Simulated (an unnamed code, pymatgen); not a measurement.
# An unknown phase: cell and symmetry from its lines

The list is the powder pattern of one crystalline phase, taken with neutrons of λ = 1.1545 Å (absorption by B left out). Its formula is B4TeMo. Its calculated density is 5.36 g/cm³.

The pattern is calculated, not measured: kinematic powder neutron diffraction, constant wavelength, bound coherent scattering lengths of natural elements, Lorentz factor 1/(sin² θ cos θ), nuclear scattering alone (pymatgen; isotropic B of 0.74 Å² (Te), 0.64 Å² (Mo) and 1.36 Å² (B)). Listed are lines of intensity 1 or more between 1° and 75°.

```
2θ (°)    d (Å)      I
 6.239  10.6071  100.0
12.497   5.3035    3.8
18.793   3.5357   24.7
26.446   2.5236    4.8
28.647   2.3333   44.1
32.008   2.0937   15.9
36.244   1.8559   42.1
38.116   1.7678   14.5
44.785   1.5153    3.9
45.264   1.5001   34.6
45.740   1.4853    9.6
47.145   1.4435    1.9
49.418   1.3809   17.9
51.618   1.3259    1.9
52.335   1.3090    2.8
54.449   1.2618   11.7
56.508   1.2194    4.5
58.521   1.1810    5.2
58.654   1.1786    1.1
59.313   1.1666   14.8
60.620   1.1438   31.4
65.071   1.0733    2.0
65.569   1.0661    9.4
71.049   0.9935    5.8
71.646   0.9863    1.2
72.004   0.9820   11.9
73.425   0.9656   12.6
```

**Task.** Index the lines, give the cell and say what the absences tell of the space group.

A cell with hexagonal axes accounts for every line: 1/d² = 4(h² + hk + k²)/(3a²) + l²/c². Least squares over the listed lines gives 4/(3a²) = 0.148130 and 1/c² = 0.008888 Å⁻².

```
2θ (°)  1/d² obs     hkl  1/d² calc
 6.239   0.00889     001    0.00889
12.497   0.03555     002    0.03555
18.793   0.07999     003    0.07999
26.446   0.15702     101    0.15702
28.647   0.18368     102    0.18368
32.008   0.22812     103    0.22812
36.244   0.29034     104    0.29034
38.116   0.31997     006    0.31997
44.785   0.43552     007    0.43552
45.264   0.44439     110    0.44439
45.740   0.45328     111    0.45328
47.145   0.47995     112    0.47994
49.418   0.52438     113    0.52438
51.618   0.56885     008    0.56884
52.335   0.58364     107    0.58365
54.449   0.62808     202    0.62807
56.508   0.67250     203    0.67251
58.521   0.71697     108    0.71697
58.654   0.71994     009    0.71993
59.313   0.73473     204    0.73473
60.620   0.76437     116    0.76436
65.071   0.86806     109    0.86806
65.569   0.87991     117    0.87991
71.049   1.01321     118    1.01323
71.646   1.02803     207    1.02804
72.004   1.03693  1 0 10    1.03694
73.425   1.07247     212    1.07246
```

Cell: a = 3.0002 Å, c = 10.6071 Å; volume 82.7 Å³.

In the true structure no condition holds for general hkl: the lattice is primitive. The space group sets no further condition on zones or rows. Absences alone leave P3, P-3, P312, P321, P3m1, P31m, P-31m, P-3m1, P6, P-6, P6/m, P622, P6mm, P-6m2, P-62m and P6/mmm; intensities must choose among them.

Z = ρV/(1.6605 M) = 5.36 × 82.7/(1.6605 × 266.78) = 1.00, so Z = 1.

The pattern was computed from this structure, B4TeMo, P6/mmm (no. 191):

| site | atom | x | y | z |
| --- | --- | --- | --- | --- |
| 1a | Te | 0 | 0 | 0 |
| 1b | Mo | 0 | 0 | 1/2 |
| 4h | B | 2/3 | 1/3 | 0.3461 |

The structure is made up (other elements in a known structure type) and was relaxed with DFT (PBE) in that symmetry; it need not be stable.

Run times and hardware (B4TeMo), all on 4 threads of AMD EPYC 9R14 (Zen 4), shared host:

| program | run | level | atoms | k-mesh | cutoff | wall time |
| --- | --- | --- | --- | --- | --- | --- |
| pymatgen | neutron powder pattern | – | – | – | – | 1.1 s |
| unnamed code | cell relaxation | PBE | 6 | 9×9×4 | 420 eV | 15 s |

[Logs are printed without paths, hosts, clocks, repeated set-up lines and the standing remarks that a program may print on its own settings, such as how far it seeks lower states.]

[A formula made up here can match a known compound.]
